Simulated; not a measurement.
# RbCl (001) on TaC(001): work function and capacitance, part 2 of 2

Aim: how a film of RbCl (001) changes the work function of TaC(001), and how thick it looks to a field.

Plane-wave DFT, PBEsol-D3(BJ), built-in PAW.

So far, work function, upper face (eV): step 2 (the bare metal) 3.83; step 3 (18 atoms, units 1) 1.58; step 6 (20 atoms, units 2) 2.12.

### Step 7. Single point, 20 atoms, units 2, field 0.1 V/Å

Contents of input.yaml:

```yaml
crystal:
  lattice:
    - [4.65276262, 0.0, 0.0]
    - [0.0, 4.65276262, 0.0]
    - [0.0, 0.0, 30.613333961]
  atoms:
    - { symbol: Ta, position: [0.0, 0.5, 0.293989541] }
    - { symbol: Ta, position: [0.5, 0.0, 0.293989541] }
    - { symbol: C, position: [0.0, 0.0, 0.293989541] }
    - { symbol: C, position: [0.5, 0.5, 0.293989541] }
    - { symbol: Ta, position: [0.0, 0.0, 0.3644091167] }
    - { symbol: Ta, position: [0.5, 0.5, 0.3644091167] }
    - { symbol: C, position: [0.0, 0.5, 0.3644091167] }
    - { symbol: C, position: [0.5, 0.0, 0.3644091167] }
    - { symbol: Ta, position: [0.0, 0.5, 0.4340083333] }
    - { symbol: Ta, position: [0.5, 0.0, 0.4340083333] }
    - { symbol: C, position: [0.0, 0.0, 0.4364278368] }
    - { symbol: C, position: [0.5, 0.5, 0.4353703842] }
    - { symbol: Ta, position: [0.0, 0.0, 0.5039839288] }
    - { symbol: Ta, position: [0.5, 0.5, 0.5005170112] }
    - { symbol: C, position: [0.0, 0.5, 0.507300028] }
    - { symbol: C, position: [0.5, 0.0, 0.507300028] }
    - { symbol: Rb, position: [0.5, 0.5, 0.6036123595] }
    - { symbol: Cl, position: [0.0, 0.0, 0.5973460307] }
    - { symbol: Rb, position: [0.0, 0.0, 0.7019054401] }
    - { symbol: Cl, position: [0.5, 0.5, 0.7060125031] }
kpoints:
  mp_grid: { grid: [8, 8, 1] }
hamiltonian:
  xc: pbesol
  dispersion: d3bj
scf:
  occupations: { method: fermi_dirac, width: 0.1 }
  convergence: { dr2_threshold: 1.0e-10 }
efield:
  axis: 3
  dipole_correction: true
  ramp_position: 0.97
  ramp_width: 0.06
  amplitude: 0.1
output:
  write_potential: true
  write_density: true
  volumetric_format: npy
```

Command:

```
> dft run input.yaml --threads 4 --pin off --max-ram 12288MiB --backend cpu --events-out ev --progress --plain --runs-dir out
```

It took 87 s on 4 threads of Arm Neoverse V1, shared host; peak memory 2.2 GiB; 5.8 min of CPU time.

The dipole is 0.325 e·Å.

### Step 8. Single point, 20 atoms, units 2, field -0.1 V/Å

Edit input.yaml of step 7 so:

```diff
@@ -39,3 +39,3 @@
   ramp_width: 0.06
-  amplitude: 0.1
+  amplitude: -0.1
 output:
```

Run time: 98 s. Hardware: 4 threads; peak memory 2.2 GiB; 6.4 min of CPU time.

The dipole is -0.00185 e·Å.

### Step 9. Film on the metal, relaxed, 22 atoms, units 3

System of this step: 3 units of RbCl (001) on TaC(001). The cell holds 22 atoms: 8 Ta, 8 C, 3 Rb and 3 Cl. Cell: a = 4.653 Å, b = 4.653 Å, c = 33.903 Å, α = 90.0°, β = 90.0°, γ = 90.0°. Regions: metal, 16 atoms (8 Ta and 8 C); film, 6 atoms (3 Rb and 3 Cl). Vacuum lies along c.

Contents of input.yaml:

```yaml
crystal:
  lattice:
    - [4.65276262, 0.0, 0.0]
    - [0.0, 4.65276262, 0.0]
    - [0.0, 0.0, 33.903333961]
  atoms:
    - { symbol: Ta, position: [0.0, 0.5, 0.2654606184] }
    - { symbol: Ta, position: [0.5, 0.0, 0.2654606184] }
    - { symbol: C, position: [0.0, 0.0, 0.2654606184] }
    - { symbol: C, position: [0.5, 0.5, 0.2654606184] }
    - { symbol: Ta, position: [0.0, 0.0, 0.3290466359] }
    - { symbol: Ta, position: [0.5, 0.5, 0.3290466359] }
    - { symbol: C, position: [0.0, 0.5, 0.3290466359] }
    - { symbol: C, position: [0.5, 0.0, 0.3290466359] }
    - { symbol: Ta, position: [0.0, 0.5, 0.3926326535] }
    - { symbol: Ta, position: [0.5, 0.0, 0.3926326535] }
    - { symbol: C, position: [0.0, 0.0, 0.3926326535] }
    - { symbol: C, position: [0.5, 0.5, 0.3926326535] }
    - { symbol: Ta, position: [0.0, 0.0, 0.456218671] }
    - { symbol: Ta, position: [0.5, 0.5, 0.456218671] }
    - { symbol: C, position: [0.0, 0.5, 0.456218671] }
    - { symbol: C, position: [0.5, 0.0, 0.456218671] }
    - { symbol: Rb, position: [0.5, 0.5, 0.5404581739] }
    - { symbol: Cl, position: [0.0, 0.0, 0.5404581739] }
    - { symbol: Rb, position: [0.0, 0.0, 0.6374987777] }
    - { symbol: Cl, position: [0.5, 0.5, 0.6374987777] }
    - { symbol: Rb, position: [0.5, 0.5, 0.7345393816] }
    - { symbol: Cl, position: [0.0, 0.0, 0.7345393816] }
kpoints:
  mp_grid: { grid: [8, 8, 1] }
hamiltonian:
  xc: pbesol
  dispersion: d3bj
scf:
  occupations: { method: fermi_dirac, width: 0.1 }
  convergence: { dr2_threshold: 1.0e-09 }
efield:
  axis: 3
  dipole_correction: true
  ramp_position: 0.97
  ramp_width: 0.06
relax:
  f_tol: 0.01
  max_steps: 90
  constraints: [{ sites: [0, 1, 2, 3, 4, 5, 6, 7] }]
output:
  write_potential: true
  write_density: true
  volumetric_format: npy
```

Run time: 4.5 min. Hardware: 4 threads; peak memory 2.3 GiB.

The steps of the relaxation:

| step | energy less that of the first step (eV) | largest force component (eV/Å) |
| --- | --- | --- |
| 1 | 0.0000 | 4.4673 |
| 2 | -0.4846 | 1.4712 |
| 3 | -0.5916 | 0.3558 |
| 4 | -0.6046 | 0.0939 |
| 5 | -0.6054 | 0.0287 |
| 6 | -0.6056 | 0.0061 |

The run keeps the 8 symmetry operations that it works with, so distortions that break them were not tested.

The atoms that moved most (Å):

| atom | dx | dy | dz | length |
| --- | --- | --- | --- | --- |
| Cl22 | 0.000 | 0.000 | -0.181 | 0.181 |
| Rb21 | 0.000 | 0.000 | -0.157 | 0.157 |
| Ta14 | 0.000 | 0.000 | -0.146 | 0.146 |
| Rb17 | 0.000 | 0.000 | 0.145 | 0.145 |
| Rb19 | 0.000 | 0.000 | -0.110 | 0.110 |
| C16 | 0.000 | 0.000 | 0.063 | 0.063 |
| C15 | 0.000 | 0.000 | 0.063 | 0.063 |
| C11 | 0.000 | 0.000 | 0.049 | 0.049 |

The relaxation took 6 steps and lowered the energy by 0.61 eV; the largest force on the free atoms ends at 0.0061 eV/Å.

The work function is now 1.88 eV, -1.95 eV from the bare metal.

### Step 10. Single point, 22 atoms, units 3, field 0.1 V/Å

Contents of input.yaml:

```yaml
crystal:
  lattice:
    - [4.65276262, 0.0, 0.0]
    - [0.0, 4.65276262, 0.0]
    - [0.0, 0.0, 33.903333961]
  atoms:
    - { symbol: Ta, position: [0.0, 0.5, 0.2654606184] }
    - { symbol: Ta, position: [0.5, 0.0, 0.2654606184] }
    - { symbol: C, position: [0.0, 0.0, 0.2654606184] }
    - { symbol: C, position: [0.5, 0.5, 0.2654606184] }
    - { symbol: Ta, position: [0.0, 0.0, 0.3290466359] }
    - { symbol: Ta, position: [0.5, 0.5, 0.3290466359] }
    - { symbol: C, position: [0.0, 0.5, 0.3290466359] }
    - { symbol: C, position: [0.5, 0.0, 0.3290466359] }
    - { symbol: Ta, position: [0.0, 0.5, 0.3918958668] }
    - { symbol: Ta, position: [0.5, 0.0, 0.3918958668] }
    - { symbol: C, position: [0.0, 0.0, 0.3940709824] }
    - { symbol: C, position: [0.5, 0.5, 0.3931067201] }
    - { symbol: Ta, position: [0.0, 0.0, 0.4551062322] }
    - { symbol: Ta, position: [0.5, 0.5, 0.4519130582] }
    - { symbol: C, position: [0.0, 0.5, 0.4580745764] }
    - { symbol: C, position: [0.5, 0.0, 0.4580745764] }
    - { symbol: Rb, position: [0.5, 0.5, 0.5447480413] }
    - { symbol: Cl, position: [0.0, 0.0, 0.5391221183] }
    - { symbol: Rb, position: [0.0, 0.0, 0.6342602486] }
    - { symbol: Cl, position: [0.5, 0.5, 0.636931521] }
    - { symbol: Rb, position: [0.5, 0.5, 0.7299108695] }
    - { symbol: Cl, position: [0.0, 0.0, 0.7292017749] }
kpoints:
  mp_grid: { grid: [8, 8, 1] }
hamiltonian:
  xc: pbesol
  dispersion: d3bj
scf:
  occupations: { method: fermi_dirac, width: 0.1 }
  convergence: { dr2_threshold: 1.0e-10 }
efield:
  axis: 3
  dipole_correction: true
  ramp_position: 0.97
  ramp_width: 0.06
  amplitude: 0.1
output:
  write_potential: true
  write_density: true
  volumetric_format: npy
```

Wall time 1.9 min (4 threads); peak memory 2.6 GiB; 7.4 min of CPU time.

The dipole is 0.377 e·Å.

### Step 11. Atoms held, 22 atoms, units 3, field -0.1 V/Å

Edit input.yaml of step 10 so:

```diff
@@ -41,3 +41,3 @@
   ramp_width: 0.06
-  amplitude: 0.1
+  amplitude: -0.1
 output:
```

Run time: 2.4 min. Hardware: 4 threads; peak memory 2.6 GiB; 9.5 min of CPU time.

The dipole is 0.00231 e·Å.

### Step 12. Film on the metal, relaxed, 26 atoms, units 5

System of this step: 5 units of RbCl (001) on TaC(001). The cell holds 26 atoms: 8 Ta, 8 C, 5 Rb and 5 Cl. Cell: a = 4.653 Å, b = 4.653 Å, c = 40.483 Å, α = 90.0°, β = 90.0°, γ = 90.0°. Regions: metal, 16 atoms (8 Ta and 8 C); film, 10 atoms (5 Rb and 5 Cl). Vacuum lies along c.

Contents of input.yaml:

```yaml
crystal:
  lattice:
    - [4.65276262, 0.0, 0.0]
    - [0.0, 4.65276262, 0.0]
    - [0.0, 0.0, 40.483333961]
  atoms:
    - { symbol: Ta, position: [0.0, 0.5, 0.2223137059] }
    - { symbol: Ta, position: [0.5, 0.0, 0.2223137059] }
    - { symbol: C, position: [0.0, 0.0, 0.2223137059] }
    - { symbol: C, position: [0.5, 0.5, 0.2223137059] }
    - { symbol: Ta, position: [0.0, 0.0, 0.2755647052] }
    - { symbol: Ta, position: [0.5, 0.5, 0.2755647052] }
    - { symbol: C, position: [0.0, 0.5, 0.2755647052] }
    - { symbol: C, position: [0.5, 0.0, 0.2755647052] }
[... 14 atom lines left out ...]
    - { symbol: Rb, position: [0.0, 0.0, 0.6964182838] }
    - { symbol: Cl, position: [0.5, 0.5, 0.6964182838] }
    - { symbol: Rb, position: [0.5, 0.5, 0.7776862941] }
    - { symbol: Cl, position: [0.0, 0.0, 0.7776862941] }
kpoints:
  mp_grid: { grid: [8, 8, 1] }
hamiltonian:
  xc: pbesol
  dispersion: d3bj
scf:
  occupations: { method: fermi_dirac, width: 0.1 }
  convergence: { dr2_threshold: 1.0e-09 }
efield:
  axis: 3
  dipole_correction: true
  ramp_position: 0.97
  ramp_width: 0.06
relax:
  f_tol: 0.01
  max_steps: 90
  constraints: [{ sites: [0, 1, 2, 3, 4, 5, 6, 7] }]
output:
  write_potential: true
  write_density: true
  volumetric_format: npy
```

Run time: 7.9 min. Hardware: 4 threads; peak memory 3 GiB.

Step by step:

| step | energy less that of the first step (eV) | largest force component (eV/Å) |
| --- | --- | --- |
| 1 | 0.0000 | 4.4659 |
| 2 | -0.4849 | 1.4599 |
| 3 | -0.5991 | 0.3572 |
| 4 | -0.6189 | 0.1032 |
| 5 | -0.6205 | 0.0216 |
| 6 | -0.6207 | 0.0096 |

Forces are held to the 8 operations that the run works with; a distortion that breaks them can't arise in this run.

The atoms that moved most (Å):

| atom | dx | dy | dz | length |
| --- | --- | --- | --- | --- |
| Rb25 | 0.000 | 0.000 | -0.349 | 0.349 |
| Cl26 | 0.000 | 0.000 | -0.337 | 0.337 |
| Rb23 | 0.000 | 0.000 | -0.255 | 0.255 |
| Cl24 | 0.000 | 0.000 | -0.237 | 0.237 |
| Cl22 | 0.000 | 0.000 | -0.179 | 0.179 |
| Rb17 | 0.000 | 0.000 | 0.149 | 0.149 |
| Rb21 | 0.000 | 0.000 | -0.147 | 0.147 |
| Ta14 | 0.000 | 0.000 | -0.145 | 0.145 |

Running mean over 2.156 and then 3.29 Å of the planar mean; the ramp of the sawtooth is left out. The electron's electrostatic potential energy less the Fermi level by z:

z (Å), electron's electrostatic potential energy less the Fermi level (eV) and a bar from the least value:
```
        4        3.5 ##############################
        5        3.4 ##############################
        6        2.9 #############################
        7       -0.1 #######################
        8       -4.5 ##############
        9       -8.8 ######
       10      -11.3 #
       11      -11.7 
       12      -11.8 
       13      -11.9 
       14      -11.7 
       15      -10.4 ###
       16       -7.5 ########
       17       -5.6 ############
       18       -4.1 ###############
       19       -3.7 ################
       20       -4.0 ###############
       21       -3.9 ################
       22       -3.8 ################
       23       -3.8 ################
       24       -3.7 ################
       25       -3.7 ################
       26       -3.8 ################
       27       -3.8 ################
       28       -3.7 ################
       29       -3.8 ################
       30       -3.8 ################
       31       -3.6 ################
       32       -2.6 ##################
       33       -0.3 #######################
       34        1.6 ##########################
       35        1.9 ###########################
       36        1.9 ###########################
```

The relaxation took 6 steps and lowered the energy by 0.62 eV; the largest force on the free atoms ends at 0.0096 eV/Å.

By hand: a sheet of dipoles makes a step −p/(ε₀A) in the electron's potential. With e/ε₀ = 180.95 V·Å, p = 0.1835 e·Å and A = 21.65 Å², that is −180.95 × (0.1835) / 21.65 = -1.534 eV, and the two vacuum levels of the run differ by -1.534 eV.

The work function is now 1.95 eV, -1.89 eV from the bare metal.

### Step 13. Single point, 26 atoms, units 5, field 0.1 V/Å

Contents of input.yaml:

```yaml
crystal:
  lattice:
    - [4.65276262, 0.0, 0.0]
    - [0.0, 4.65276262, 0.0]
    - [0.0, 0.0, 40.483333961]
  atoms:
    - { symbol: Ta, position: [0.0, 0.5, 0.2223137059] }
    - { symbol: Ta, position: [0.5, 0.0, 0.2223137059] }
    - { symbol: C, position: [0.0, 0.0, 0.2223137059] }
    - { symbol: C, position: [0.5, 0.5, 0.2223137059] }
    - { symbol: Ta, position: [0.0, 0.0, 0.2755647052] }
    - { symbol: Ta, position: [0.5, 0.5, 0.2755647052] }
    - { symbol: C, position: [0.0, 0.5, 0.2755647052] }
    - { symbol: C, position: [0.5, 0.0, 0.2755647052] }
[... 14 atom lines left out ...]
    - { symbol: Rb, position: [0.0, 0.0, 0.6901117504] }
    - { symbol: Cl, position: [0.5, 0.5, 0.6905732551] }
    - { symbol: Rb, position: [0.5, 0.5, 0.7690632681] }
    - { symbol: Cl, position: [0.0, 0.0, 0.7693495701] }
kpoints:
  mp_grid: { grid: [8, 8, 1] }
hamiltonian:
  xc: pbesol
  dispersion: d3bj
scf:
  occupations: { method: fermi_dirac, width: 0.1 }
  convergence: { dr2_threshold: 1.0e-10 }
efield:
  axis: 3
  dipole_correction: true
  ramp_position: 0.97
  ramp_width: 0.06
  amplitude: 0.1
output:
  write_potential: true
  write_density: true
  volumetric_format: npy
```

Elapsed: 2.7 min, on 4 threads; peak memory 3.4 GiB.

The dipole is 0.414 e·Å.

### Step 14. Atoms held, 26 atoms, units 5, field -0.1 V/Å

Edit input.yaml of step 13 so:

```diff
@@ -45,3 +45,3 @@
   ramp_width: 0.06
-  amplitude: 0.1
+  amplitude: -0.1
 output:
```

Wall time 4.9 min (4 threads); peak memory 3.5 GiB; 19 min of CPU time.

The dipole is -0.0655 e·Å.

### Step 15. Work function against thickness

This step: plane-wave DFT, PBEsol-D3(BJ), built-in PAW; work function against the film's thickness.

The runs are now put side by side.

Work function, upper face against units of the film:

| units of the film | work function, upper face (eV) |
| --- | --- |
| 0.00 | 3.83 |
| 1.00 | 1.58 |
| 2.00 | 2.12 |
| 3.00 | 1.88 |
| 5.00 | 1.95 |

Table of dipole along the normal by units of the film:

| units of the film | dipole along the normal (e·Å) |
| --- | --- |
| 0.00 | -0.0458 |
| 1.00 | 0.227 |
| 2.00 | 0.162 |
| 3.00 | 0.191 |
| 5.00 | 0.184 |

### Step 16. The same run with other settings

This step: plane-wave DFT, PBEsol-D3(BJ), built-in PAW.

System of this step: 1 unit of RbCl (001) on TaC(001). The cell holds 18 atoms: 8 Ta, 8 C, 1 Rb and 1 Cl. Cell: a = 4.653 Å, b = 4.653 Å, c = 27.323 Å, α = 90.0°, β = 90.0°, γ = 90.0°. Regions: metal, 16 atoms (8 Ta and 8 C); film, 2 atoms (1 Rb and 1 Cl). Vacuum lies along c.

A run with a changed input: it repeats the earlier run at 0.1 V/Å, 1 unit with scf.lower_state_search to off, scf.occupations.method from fermi_dirac to methfessel_paxton and scf.occupations.width from 0.1 to 0.2.

Contents of input.yaml:

```yaml
crystal:
  lattice:
    - [4.65276262, 0.0, 0.0]
    - [0.0, 4.65276262, 0.0]
    - [0.0, 0.0, 27.323333961]
  atoms:
    - { symbol: Ta, position: [0.0, 0.5, 0.3293887932] }
    - { symbol: Ta, position: [0.5, 0.0, 0.3293887932] }
    - { symbol: C, position: [0.0, 0.0, 0.3293887932] }
    - { symbol: C, position: [0.5, 0.5, 0.3293887932] }
    - { symbol: Ta, position: [0.0, 0.0, 0.4082875832] }
    - { symbol: Ta, position: [0.5, 0.5, 0.4082875832] }
    - { symbol: C, position: [0.0, 0.5, 0.4082875832] }
    - { symbol: C, position: [0.5, 0.0, 0.4082875832] }
    - { symbol: Ta, position: [0.0, 0.5, 0.4862471686] }
    - { symbol: Ta, position: [0.5, 0.0, 0.4862471686] }
    - { symbol: C, position: [0.0, 0.0, 0.4890130439] }
    - { symbol: C, position: [0.5, 0.5, 0.4878618885] }
    - { symbol: Ta, position: [0.0, 0.0, 0.5649363841] }
    - { symbol: Ta, position: [0.5, 0.5, 0.5608105648] }
    - { symbol: C, position: [0.0, 0.5, 0.5683793501] }
    - { symbol: C, position: [0.5, 0.0, 0.5683793501] }
    - { symbol: Rb, position: [0.5, 0.5, 0.6779393761] }
    - { symbol: Cl, position: [0.0, 0.0, 0.6685121867] }
kpoints:
  mp_grid: { grid: [8, 8, 1] }
hamiltonian:
  xc: pbesol
  dispersion: d3bj
scf:
  occupations: { method: methfessel_paxton, width: 0.2 }
  convergence: { dr2_threshold: 1.0e-10 }
  lower_state_search: "off"
efield:
  axis: 3
  dipole_correction: true
  ramp_position: 0.97
  ramp_width: 0.06
  amplitude: 0.1
output:
  write_potential: true
  write_density: true
  volumetric_format: npy
```

The job ended after 61 s (4 threads; peak memory 1.9 GiB).

| quantity | this run | earlier run | difference |
| --- | --- | --- | --- |
| dipole along the normal (e·Å) | 0.3717 | 0.3722 | -5.2e-4 |

The dipole moves by under 0.5 % or 5e-5 e·Å. The run took 16 SCF cycles against 15.

The change did no harm here.

### Step 17. The same run with other settings: basis.xc_grid = 3 and basis.ecutwfc = "550 eV"

Another changed input: it repeats the earlier run at 0.1 V/Å, 1 unit with basis.xc_grid to 3 and basis.ecutwfc to 550 eV.

Edit input.yaml of step 16 so:

```diff
@@ -30,5 +30,4 @@
 scf:
-  occupations: { method: methfessel_paxton, width: 0.2 }
+  occupations: { method: fermi_dirac, width: 0.1 }
   convergence: { dr2_threshold: 1.0e-10 }
-  lower_state_search: "off"
 efield:
@@ -43 +42,4 @@
   volumetric_format: npy
+basis:
+  xc_grid: 3
+  ecutwfc: "550 eV"
```

Wall time 1.8 min (4 threads); peak memory 2.8 GiB.

Numbers from this step:

```yaml
energy_at_zero_smearing: -84715.6460 eV
dipole_along_the_normal: 0.3722 e·Å
```

| quantity | this run | earlier run | difference |
| --- | --- | --- | --- |
| dipole along the normal (e·Å) | 0.3722 | 0.3722 | 3.3e-6 |

The dipole moves by under 0.5 % or 5e-5 e·Å.

### Step 18. Results

| Property | Result |
| --- | --- |
| work function of the strained metal | 3.83 eV |
| work function with 1 unit | 1.58 eV |
| work function with 2 units | 2.12 eV |
| work function with 3 units | 1.88 eV |
| work function with 5 units | 1.95 eV |

What this shows: The thickest film changes the work function by -1.89 eV, to 1.95 eV; no ε of the film was obtained. The change is set by the first layers and then levels off. A fall is what compression of the metal's electron tail, or electrons passing from film to metal, would give. In some field runs the program warns of electrons in the vacuum, so the response of those films is left out. Film thickness counts from the metal's top layer to the film's top atom, and the fit includes the thinnest film, which has no interior. The metal is strained by 4.3 % against its tabulated lattice to fit the film, and one registry was run.

[Logs are printed without paths, hosts, clocks, repeated set-up lines and the standing remarks that a program may print on its own settings, such as how far it seeks lower states.]

[Hosts, paths, dates, database ids (printed as entryN), source tags and the programs' standing remarks are cut or masked in the printed files.]

[Maps of the electrostatic potential energy from the program leave out the sawtooth potential of an applied field or a dipole correction, so their vacuum need not be flat; planar profiles and work functions include it.]
